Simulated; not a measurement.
# Thickness series of a ZrN/WSe2/HfN junction, part 2 of 6

Aim: the conductance of ZrN/WSe2/HfN junctions as the barrier thickens. The lower electrode is ZrN rock salt(111), the upper one HfN rock salt(111); the barrier is WSe2 2H layers (two layers in the relaxed core). In the first transport cell, after relaxation, the nearest pair of electrode and barrier is Zr–Se at 2.71 Å, along the normal, at the lower face and Hf–Se at 2.67 Å, along the normal, at the upper one. All share a net of side 3.253 Å, which strains the lower electrode by +0.0 %, the upper one by +1.6 % and the barrier by -1.4 %, against typed lattice constants near PBE's. The first steps treat the bulk electrodes alone.

PBE+D3(BJ) DFT, plane waves, PAW files (the session's first sound run).

So far: The starting structure; Layer spacing of the electrode, electrode ZrN rock salt(111).

### 3. The strained electrode, electrode HfN rock salt(111)

System of this step: HfN. Symmetry: R-3m, No. 166, trigonal system. The conventional cell has a = 3.253 Å, b = 3.253 Å, c = 7.761 Å, α = 90.00°, β = 90.00°, γ = 120.00°. Nearest to Hf lie 6 N at 2.28 Å. Nearest to N lie 6 Hf at 2.28 Å. Farther neighbours and most contacts between anions are not listed.

The electrode is held to the junction's net and relaxed along the normal; its spacing is used for the ideal lead layers.

Input file input.yaml:

```yaml
crystal:
  lattice:
    - [3.253, 0.0, 0.0]
    - [-1.6265, 2.8171806385, 0.0]
    - [0.0, 0.0, 7.7607901758]
  atoms:
    - { symbol: Hf, position: [0.0, 0.0, 0.0] }
    - { symbol: "N", position: [0.3333333333, 0.6666666667, 0.1666666667] }
    - { symbol: Hf, position: [0.6666666667, 0.3333333333, 0.3333333333] }
    - { symbol: "N", position: [0.0, 0.0, 0.5] }
    - { symbol: Hf, position: [0.3333333333, 0.6666666667, 0.6666666667] }
    - { symbol: "N", position: [0.6666666667, 0.3333333333, 0.8333333333] }
kpoints:
  mp_grid: { grid: [12, 12, 4] }
scf:
  occupations: { method: fermi_dirac, width: 0.1 }
  max_iter: 150
hamiltonian:
  xc: pbe
  dispersion: d3bj
relax:
  f_tol: 0.01
  max_steps: 40
  cell: { fix: [a, b, angles] }
```

Command:

```
> dft run input.yaml --threads 4 --pin off --max-ram 10240MiB --backend cpu --events-out ev --progress --plain --runs-dir out
```

Numbers of over 12 decimals in the logs are rounded to 6 here.

What it wrote:

```text
[...]
Crystal: 6 atoms, lattice volume = 71.122 Å³
Basis set: ecut = 420 eV, 1381 PW (Γ), exchange–correlation on 48×48×108 points (8 copies of the dense FFT grid, shifted against one another)
Bands: 56, of which v1, the nominal top of the filled ones, is band 47 counted from 1 (46 counted from 0)
Symmetry: 36 space group operations
[...]
k-points: 69 of 576
[...]
SCF iter   1: F=—  HF=-48328.330202 eV  |F-HF|=—  |Δ(HF+E_count)|=         —  Δρ=5.85e-3  dr2=3.03e-2  ethr=1.77e-3  ⟨swp⟩=4.9  Hψ=11611  notcnv=0  defer=1
[...]
SCF iter   7: F=-48328.322606 eV  HF=-48328.322606 eV  |F-HF|=6.37e-9  |Δ(HF+E_count)|=   5.75e-8  Δρ=4.81e-6  dr2=1.78e-8  ethr=1.08e-10  ⟨swp⟩=6.1  Hψ=17095  notcnv=0
SCF 1 converged in 7 iterations: F = -48328.322606 eV  dr2 = 1.78e-8
[...]
relax step   1: F+E_penalty+E_count = -48328.32260602 eV  Δ(F+E_penalty+E_count) = +0.000e0 eV  max|allowed force component| = 4.490e-27 eV/Å  Δτ_max = 0.0000 Å  P = -7.364 GPa  Ω = 71.122 Å³  fix = [a, b, alpha, beta, gamma]  reactions: a -9.455, b -9.455 GPa  (7 SCF iters, dr2 threshold 1.00e-7 eV, accepted)
Crystal: 6 atoms, lattice volume = 70.054 Å³
Basis set: ecut = 420 eV, 1369 PW (Γ), exchange–correlation on 48×48×108 points (8 copies of the dense FFT grid, shifted against one another)
[...]
SCF iter   7: F=-48328.325099 eV  HF=-48328.325099 eV  |F-HF|=9.50e-9  |Δ(HF+E_count)|=   7.60e-8  Δρ=5.00e-6  dr2=1.12e-8  ethr=2.26e-10  ⟨swp⟩=4.2  Hψ=13643  notcnv=0
SCF 2 converged in 7 iterations: F = -48328.325099 eV  dr2 = 1.12e-8
relax step   2: F+E_penalty+E_count = -48328.32509940 eV  Δ(F+E_penalty+E_count) = -2.493e-3 eV  max|allowed force component| = 1.114e-26 eV/Å  Δτ_max = 0.0000 Å  P = -3.493 GPa  Ω = 70.054 Å³  energy of the carried Pulay correction = +3.134e-3 eV  fix = [a, b, alpha, beta, gamma]  (7 SCF iters, dr2 threshold 6.00e-7 eV, rejected (line search))
Crystal: 6 atoms, lattice volume = 70.610 Å³
[...]
SCF iter   9: F=-48328.329322 eV  HF=-48328.329322 eV  |F-HF|=7.28e-12  |Δ(HF+E_count)|=  7.28e-12  Δρ=8.59e-8  dr2=3.61e-12  ethr=1.00e-12  ⟨swp⟩=4.9  Hψ=14677  notcnv=0
SCF 3 converged in 9 iterations: F = -48328.329322 eV  dr2 = 3.61e-12
relax step   3: F+E_penalty+E_count = -48328.32932221 eV  Δ(F+E_penalty+E_count) = -6.716e-3 eV  max|allowed force component| = 1.176e-28 eV/Å  Δτ_max = 0.0000 Å  P = -5.548 GPa  Ω = 70.610 Å³  energy of the carried Pulay correction = +1.495e-3 eV  fix = [a, b, alpha, beta, gamma]  reactions: a -8.288, b -8.288 GPa  (9 SCF iters, accepted)
[...]
relax step   4: F+E_penalty+E_count = -48328.32935640 eV  Δ(F+E_penalty+E_count) = -3.419e-5 eV  max|allowed force component| = 1.779e-27 eV/Å  Δτ_max = 0.0000 Å  P = -5.508 GPa  Ω = 70.600 Å³  energy of the carried Pulay correction = +1.527e-3 eV  fix = [a, b, alpha, beta, gamma]  reactions: a -8.263, b -8.263 GPa  (3 SCF iters, dr2 threshold 1.10e-8 eV, accepted)
[...]
SCF iter   6: F=-48328.327771 eV  HF=-48328.327771 eV  |F-HF|=1.46e-11  |Δ(HF+E_count)|=  7.28e-11  Δρ=1.22e-7  dr2=8.60e-12  ethr=1.00e-12  ⟨swp⟩=4.8  Hψ=15155  notcnv=0
SCF 5 converged in 6 iterations: F = -48328.327771 eV  dr2 = 8.60e-12
relax step   5: F+E_penalty+E_count = -48328.32777116 eV  Δ(F+E_penalty+E_count) = +1.585e-3 eV  max|allowed force component| = 7.620e-29 eV/Å  Δτ_max = 0.0000 Å  P = -5.533 GPa  Ω = 70.600 Å³  fix = [a, b, alpha, beta, gamma]  reactions: a -8.275, b -8.275 GPa  stress off target by 4.83e-2 GPa on what of the cell is left free  SCF on the basis re-selected at this cell (its energy is not comparable with the rows above)  (6 SCF iters)
[...]
SCF converged after 6 iterations
Free energy (F): -48328.327771 eV
[...]
Internal energy: -48328.270743 eV  (E = F + TS)
E sigma→0 (E₀):  -48328.299257 eV
Entropy (-TS):   -0.057028 eV (-9.505 meV/atom)
Fermi energy:    23.401362 eV
[...]
--- Stress (GPa, compression-positive) ---
       -8.274923       0.000000       0.000000
        0.000000      -8.274923      -0.000000
       -0.000000      -0.000000      -0.048346
  P = ⅓ Tr σ = -5.5327 GPa (-55.327 kbar)
--- Relaxed structure (4 steps of the walk, 3 accepted, 1 SCFs on fresh bases) ---
[...]
cell:  # Å, volume = 70.5995 Å³
    - [3.253000, 0, 0]
    - [-1.626500, 2.817181, 0]
    - [0, 0, 7.703765]
  atoms:
    - { symbol: Hf, position: [0, 0, 0] }
    - { symbol: N, position: [0.333333, 0.666667, 0.166667] }
    - { symbol: Hf, position: [0.666667, 0.333333, 0.333333] }
    - { symbol: N, position: [0, 0, 0.5] }
    - { symbol: Hf, position: [0.333333, 0.666667, 0.666667] }
    - { symbol: N, position: [0.666667, 0.333333, 0.833333] }
```

Run time: 20 s. Hardware: 4 threads of Arm Neoverse V1, shared host; peak memory 0.62 GiB.

Relaxation path:

```tsv
step	energy less that of the first step (eV)	largest force component (eV/Å)	pressure (GPa)	volume (Å³)
1	0.0000	0.0000	-7.36	71.12
2	-0.0025	0.0000	-3.49	70.05
3	-0.0067	0.0000	-5.55	70.61
4	-0.0068	0.0000	-5.51	70.60
5*	-0.0052	0.0000	-5.53	70.60
```

Relaxation steps marked * repeat the geometry before them on a plane-wave basis chosen anew for their cell, so energy and pressure can jump there. Relaxation step 2 was tried and not accepted.

The run keeps the 36 symmetry operations that it works with, so distortions that break them were not tested.

```tsv
conventional cell, symmetrised	before	after	change
a (Å)	3.253	3.253	-0.0 %
b (Å)	3.253	3.253	-0.0 %
c (Å)	7.761	7.704	-0.7 %
volume (Å³/atom)	11.85	11.77	-0.7 %
```

Final coordinates:

```xyz
6
Lattice="3.2530 0.0000 0.0000 -1.6265 2.8172 0.0000 0.0000 0.0000 7.7038" Properties=species:S:1:pos:R:3 pbc="T T T"
Hf    0.0000    0.0000    0.0000
N     0.0000    1.8781    1.2840
Hf    1.6265    0.9391    2.5679
N     0.0000    0.0000    3.8519
Hf    0.0000    1.8781    5.1358
N     1.6265    0.9391    6.4198
```

Numbers from this step:

```
free energy  : -48328.3278 eV
Fermi energy : 23.40 eV
pressure     : -5.533 GPa
```

The cell shrank by 0.7 % in volume.

### 4. Relaxing the interfaces

System of this step: ZrN/WSe2/HfN. The cell holds 14 atoms: 4 N, 2 Zr, 4 Se, 2 W and 2 Hf. Cell: a = 3.253 Å, b = 3.253 Å, c = 39.549 Å, α = 90.0°, β = 90.0°, γ = 120.0°. Vacuum lies along c.

The starting distances are typed guesses, too rough for a quantity that is exponential in distance. A short slab in vacuum serves: only the barrier and the layers next to it are taken over, and later cells can add or drop layers in the barrier's middle. The dipole correction removes the field that unlike faces would set up across the vacuum. Dispersion is added because the sheets are held by van der Waals forces.

Input file input.yaml:

```yaml
crystal:
  lattice:
    - [3.253, 0.0, 0.0]
    - [-1.6265, 2.8171806385, 0.0]
    - [0.0, 0.0, 39.5488471988]
  atoms:
    - { symbol: "N", position: [0.0, 0.0, 0.2022814966] }
    - { symbol: Zr, position: [0.33333333, 0.66666667, 0.2358556072] }
    - { symbol: "N", position: [0.66666667, 0.33333333, 0.2694297178] }
    - { symbol: Zr, position: [0.0, 0.0, 0.3030038284] }
    - { symbol: Se, position: [0.0, 0.0, 0.3763308709] }
    - { symbol: W, position: [0.66666667, 0.33333333, 0.4188099852] }
    - { symbol: Se, position: [0.0, 0.0, 0.4612890995] }
    - { symbol: Se, position: [0.66666667, 0.33333333, 0.5413167166] }
    - { symbol: W, position: [0.0, 0.0, 0.5837958309] }
    - { symbol: Se, position: [0.66666667, 0.33333333, 0.6262749452] }
    - { symbol: Hf, position: [0.66666667, 0.33333333, 0.6996019877] }
    - { symbol: "N", position: [0.0, 0.0, 0.7323074929] }
    - { symbol: Hf, position: [0.33333333, 0.66666667, 0.7650129982] }
    - { symbol: "N", position: [0.66666667, 0.33333333, 0.7977185034] }
kpoints:
  mp_grid: { grid: [8, 8, 1] }
scf:
  occupations: { method: fermi_dirac, width: 0.1 }
  max_iter: 150
hamiltonian:
  xc: pbe
  dispersion: d3bj
efield:
  axis: 3
  dipole_correction: true
relax:
  f_tol: 0.04
  max_steps: 60
output:
  forces: true
```

What it wrote:

```text
[...]
Crystal: 14 atoms, lattice volume = 362.437 Å³
Basis set: ecut = 420 eV, 7201 PW (Γ), exchange–correlation on 48×48×540 points (8 copies of the dense FFT grid, shifted against one another)
Bands: 113, of which v1, the nominal top of the filled ones, is band 94 counted from 1 (93 counted from 0)
Symmetry: 6 space group operations
[...]
k-points: 10 of 64 (time reversal used)
[...]
SCF iter   1: F=—  HF=-84005.470726 eV  |F-HF|=—  |Δ(HF+E_count)|=         —  Δρ=1.20e-2  dr2=1.55e1  ethr=1.77e-3  p=0.000 e·Å  D=6.82e-5 V/Å  ΔV_dip=-0.00 eV  dr2_dipole=6.82e0  V_vac-E_F(+/−)=8.02/8.03 eV  ⟨swp⟩=7.1  Hψ=4482  notcnv=0  defer=15
efield: sawtooth ramp at fractional position 0.9500 (placed from the atoms, in the widest stretch of the axis that holds none; the zero of the levels goes with the place), width 0.1000; the density the first Hamiltonian is built on has a dipole p = 0.000 e·Å; the dipole correction subtracts the counter field D = 6.82e-5 V/Å, which shifts the + side's vacuum level by -0.00 eV against the − side's; the planar-averaged density in the ramp window peaks in size at 1.8e-4 e/Å³
[...]
SCF iter   2: F=—  HF=-84005.336987 eV  |F-HF|=—  |Δ(HF+E_count)|=   1.34e-1  Δρ=8.33e-3  dr2=1.77e0  ethr=1.77e-3  p=0.001 e·Å  D=3.32e-4 V/Å  ΔV_dip=-0.01 eV  dr2_dipole=3.19e-1  V_vac-E_F(+/−)=7.88/7.89 eV  ⟨swp⟩=2.0  Hψ=1435  notcnv=0  defer=32
[...]
SCF iter   9: F=-84005.298855 eV  HF=-84005.298860 eV  |F-HF|=4.47e-6  |Δ(HF+E_count)|=   4.90e-6  Δρ=3.03e-5  dr2=8.67e-6  ethr=2.13e-8  p=0.001 e·Å  D=5.46e-4 V/Å  ΔV_dip=-0.02 eV  dr2_dipole=1.81e-7  V_vac-E_F(+/−)=7.93/7.95 eV  ⟨swp⟩=5.3  Hψ=4350  notcnv=0
SCF 1 converged in 9 iterations: F = -84005.298855 eV  dr2 = 8.67e-6
[...]
relax step   1: F+E_penalty+E_count = -84005.29885539 eV  Δ(F+E_penalty+E_count) = +0.000e0 eV  max|allowed force component| = 5.982e0 eV/Å  Δτ_max = 0.0000 Å  (9 SCF iters, dr2 threshold 4.00e-5 eV, accepted)
[...]
SCF iter   1: F=—  HF=-84008.674511 eV  |F-HF|=—  |Δ(HF+E_count)|=         —  Δρ=2.51e-2  dr2=4.42e0  ethr=2.33e-3  p=0.001 e·Å  D=5.46e-4 V/Å  ΔV_dip=-0.02 eV  dr2_dipole=4.26e-1  V_vac-E_F(+/−)=7.89/7.91 eV  ⟨swp⟩=1.0  Hψ=4493  notcnv=0  defer=13
efield: sawtooth ramp at fractional position 0.9500 (handed on by an earlier solve), width 0.1000; the density the first Hamiltonian is built on has a dipole p = 0.001 e·Å; the dipole correction subtracts the counter field D = 5.46e-4 V/Å, which shifts the + side's vacuum level by -0.02 eV against the − side's; the planar-averaged density in the ramp window peaks in size at 3.1e-6 e/Å³
[...]
SCF iter   2: F=—  HF=-84008.190144 eV  |F-HF|=—  |Δ(HF+E_count)|=   4.84e-1  Δρ=1.43e-2  dr2=1.19e0  ethr=2.33e-3  p=0.022 e·Å  D=1.10e-2 V/Å  ΔV_dip=-0.44 eV  dr2_dipole=2.87e-2  V_vac-E_F(+/−)=6.18/6.62 eV  ⟨swp⟩=3.2  Hψ=1960  notcnv=0  defer=13
[...]
SCF iter   9: F=-84008.040845 eV  HF=-84008.040852 eV  |F-HF|=6.55e-6  |Δ(HF+E_count)|=   5.58e-6  Δρ=4.27e-5  dr2=2.40e-5  ethr=5.32e-8  p=0.011 e·Å  D=5.39e-3 V/Å  ΔV_dip=-0.21 eV  dr2_dipole=2.79e-7  V_vac-E_F(+/−)=7.05/7.26 eV  ⟨swp⟩=3.9  Hψ=4285  notcnv=0
SCF 2 converged in 9 iterations: F = -84008.040845 eV  dr2 = 2.40e-5
relax step   2: F+E_penalty+E_count = -84008.04084548 eV  Δ(F+E_penalty+E_count) = -2.742e0 eV  max|allowed force component| = 2.103e0 eV/Å  Δτ_max = 0.1948 Å  (9 SCF iters, dr2 threshold 1.00e-4 eV, accepted)
[...]
SCF iter   7: F=-84008.815702 eV  HF=-84008.815791 eV  |F-HF|=8.89e-5  |Δ(HF+E_count)|=   3.23e-5  Δρ=9.17e-5  dr2=9.60e-5  ethr=5.32e-8  p=0.008 e·Å  D=4.12e-3 V/Å  ΔV_dip=-0.16 eV  dr2_dipole=1.33e-5  V_vac-E_F(+/−)=5.34/5.50 eV  ⟨swp⟩=4.4  Hψ=4779  notcnv=0
SCF 3 converged in 7 iterations: F = -84008.815702 eV  dr2 = 9.60e-5
[...]
relax step   3: F+E_penalty+E_count = -84008.81570176 eV  Δ(F+E_penalty+E_count) = -7.749e-1 eV  max|allowed force component| = 5.066e-1 eV/Å  Δτ_max = 0.1910 Å  (7 SCF iters, dr2 threshold 1.00e-4 eV, accepted)
[...]
relax step   4: F+E_penalty+E_count = -84008.82030988 eV  Δ(F+E_penalty+E_count) = -4.608e-3 eV  max|allowed force component| = 1.036e0 eV/Å  Δτ_max = 0.1908 Å  (9 SCF iters, dr2 threshold 1.60e-5 eV, accepted)
[...]
relax step   5: F+E_penalty+E_count = -84008.92222270 eV  Δ(F+E_penalty+E_count) = -1.019e-1 eV  max|allowed force component| = 2.511e-1 eV/Å  Δτ_max = 0.1966 Å  (7 SCF iters, dr2 threshold 6.71e-5 eV, accepted)
[...]
relax step   6: F+E_penalty+E_count = -84008.91400755 eV  Δ(F+E_penalty+E_count) = +8.215e-3 eV  max|allowed force component| = 3.395e-1 eV/Å  Δτ_max = 0.1046 Å  (8 SCF iters, dr2 threshold 3.94e-6 eV, rejected (line search))
[...]
relax step   7: F+E_penalty+E_count = -84008.93022608 eV  Δ(F+E_penalty+E_count) = -8.003e-3 eV  max|allowed force component| = 9.274e-2 eV/Å  Δτ_max = 0.0425 Å  (9 SCF iters, accepted)
SCF iter   1: F=—  HF=-84008.931874 eV  |F-HF|=—  |Δ(HF+E_count)|=         —  Δρ=3.85e-4  dr2=4.36e-3  ethr=4.84e-6  p=0.008 e·Å  D=3.82e-3 V/Å  ΔV_dip=-0.15 eV  dr2_dipole=2.11e-3  V_vac-E_F(+/−)=5.30/5.45 eV  ⟨swp⟩=2.1  Hψ=1995  notcnv=0  defer=17
[...]
SCF iter   8: F=-84008.931313 eV  HF=-84008.931313 eV  |F-HF|=1.38e-8  |Δ(HF+E_count)|=   5.21e-8  Δρ=1.13e-6  dr2=3.32e-8  ethr=5.32e-11  p=0.007 e·Å  D=3.46e-3 V/Å  ΔV_dip=-0.14 eV  dr2_dipole=9.16e-10  V_vac-E_F(+/−)=5.33/5.47 eV  ⟨swp⟩=4.8  Hψ=4081  notcnv=0
SCF 8 converged in 8 iterations: F = -84008.931313 eV  dr2 = 3.32e-8
relax step   8: F+E_penalty+E_count = -84008.93131280 eV  Δ(F+E_penalty+E_count) = -1.087e-3 eV  max|allowed force component| = 6.889e-3 eV/Å  Δτ_max = 0.0076 Å  (8 SCF iters, accepted)
SCF converged after 8 iterations
Free energy (F): -84008.931313 eV
[...]
Internal energy: -84008.724135 eV  (E = F + TS)
E sigma→0 (E₀):  -84008.827724 eV
Entropy (-TS):   -0.207178 eV (-14.798 meV/atom)
Fermi energy:    7.675002 eV
Dipole field:    D = 0.003431 V/Å  (p = 0.006873 e·Å, saw-weighted, corrected)
Work function:   Φ+ = 5.3333 eV   Φ− = 5.4690 eV
Levels:          The Fermi level and band energies are counted from a zero that moves with the ramp; work functions are not
[...]
--- Forces (eV/Å), atoms counted from 1 ---
  atom   1  N     -0.00000000    -0.00000000    -0.00689219
  atom   2  Zr     0.00000000     0.00000000     0.00651228
  atom   3  N      0.00000000    -0.00000000    -0.00567325
  atom   4  Zr     0.00000000     0.00000000     0.00543060
  atom   5  Se     0.00000000    -0.00000000    -0.00181918
  atom   6  W      0.00000000    -0.00000000     0.00241607
  atom   7  Se     0.00000000    -0.00000000     0.00060749
  atom   8  Se     0.00000000     0.00000000    -0.00020216
  atom   9  W      0.00000000     0.00000000    -0.00292305
  atom  10  Se     0.00000000     0.00000000     0.00274231
  atom  11  Hf     0.00000000    -0.00000000     0.00020527
  atom  12  N     -0.00000000     0.00000000    -0.00005843
  atom  13  Hf    -0.00000000    -0.00000000    -0.00204114
  atom  14  N      0.00000000     0.00000000     0.00165205
  max |Σ_I F_I| component: 4.33e-5 eV/Å
--- Relaxed structure (8 steps of the walk, 7 accepted, 0 SCFs on fresh bases) ---
  F+E_penalty+E_count = -84008.93131280 eV   max|allowed force component| = 6.889e-3 eV/Å
  atoms:
    - { symbol: N, position: [8.307791377308403e-18, 1.5860329011842884e-17, 0.218947] }
    - { symbol: Zr, position: [0.333333, 0.666667, 0.238551] }
    - { symbol: N, position: [0.666667, 0.333333, 0.281170] }
    - { symbol: Zr, position: [8.307791377308411e-18, 1.5860329011842893e-17, 0.308224] }
    - { symbol: Se, position: [8.307791377308407e-18, 1.5860329011842887e-17, 0.376813] }
    - { symbol: W, position: [0.666667, 0.333333, 0.420275] }
    - { symbol: Se, position: [8.307791377308405e-18, 1.5860329011842878e-17, 0.463158] }
    - { symbol: Se, position: [0.666667, 0.333333, 0.539469] }
    - { symbol: W, position: [8.307791377308559e-18, 1.5860329011843352e-17, 0.582366] }
    - { symbol: Se, position: [0.666667, 0.333333, 0.625768] }
    - { symbol: Hf, position: [0.666667, 0.333333, 0.693364] }
    - { symbol: N, position: [8.307791377309875e-18, 1.58603290118455e-17, 0.720400] }
    - { symbol: Hf, position: [0.333333, 0.666667, 0.762643] }
    - { symbol: N, position: [0.666667, 0.333333, 0.781880] }
```

Run time: 94 s. Hardware: 4 threads; peak memory 1.4 GiB.

Relaxation path:

```tsv
step	energy less that of the first step (eV)	largest force component (eV/Å)
1	0.0000	5.9823
2	-2.7420	2.1026
3	-3.5168	0.5066
4	-3.5215	1.0362
5	-3.6234	0.2511
6	-3.6152	0.3395
7	-3.6314	0.0927
8	-3.6325	0.0069
```

Relaxation step 6 was tried and not accepted.

The run keeps the 6 symmetry operations that it works with, so distortions that break them were not tested.

The atoms that moved most (Å):

```tsv
atom	dx	dy	dz	length
N1	0.000	0.000	0.659	0.659
N14	0.000	0.000	-0.626	0.626
N12	0.000	0.000	-0.471	0.471
N3	0.000	0.000	0.464	0.464
Hf11	0.000	0.000	-0.247	0.247
Zr4	0.000	0.000	0.206	0.206
Zr2	0.000	0.000	0.107	0.107
Hf13	0.000	0.000	-0.094	0.094
```

The relaxed structure:

```cif
data_structure
_symmetry_space_group_name_H-M 'P 1'
_symmetry_Int_Tables_number 1
_cell_length_a 3.2530
_cell_length_b 3.2530
_cell_length_c 39.5488
_cell_angle_alpha 90.000
_cell_angle_beta 90.000
_cell_angle_gamma 120.000
_cell_volume 362.44
loop_
_atom_site_label
_atom_site_type_symbol
_atom_site_fract_x
_atom_site_fract_y
_atom_site_fract_z
_atom_site_occupancy
N1 N 0.00000 0.00000 0.21895 1
Zr2 Zr 0.33333 0.66667 0.23855 1
N3 N 0.66667 0.33333 0.28117 1
Zr4 Zr 0.00000 0.00000 0.30822 1
Se5 Se 0.00000 0.00000 0.37681 1
W6 W 0.66667 0.33333 0.42028 1
Se7 Se 0.00000 0.00000 0.46316 1
Se8 Se 0.66667 0.33333 0.53947 1
W9 W 0.00000 0.00000 0.58237 1
Se10 Se 0.66667 0.33333 0.62577 1
Hf11 Hf 0.66667 0.33333 0.69336 1
N12 N 0.00000 0.00000 0.72040 1
Hf13 Hf 0.33333 0.66667 0.76264 1
N14 N 0.66667 0.33333 0.78188 1
```

Numbers from this step:

| Item | Value |
| --- | --- |
| free energy | -84008.9313 eV |
| Fermi energy | 7.675 eV |
| work function, upper face | 5.333 eV |
| work function, lower face | 5.469 eV |
| dipole moment | 0.006873 e·Å |
| dipole field | 0.003431 V/Å |

The largest force component on a free atom ends at 0.0069 eV/Å. The work functions of the outer faces are 5.47 and 5.33 eV.

(Part 2 of 6 ends here.)

[Logs are printed without paths, hosts, clocks, repeated set-up lines and the standing remarks that a program may print on its own settings, such as how far it seeks lower states.]

[Hosts, paths, dates, database ids (printed as entryN), source tags and the programs' standing remarks are cut or masked in the printed files.]
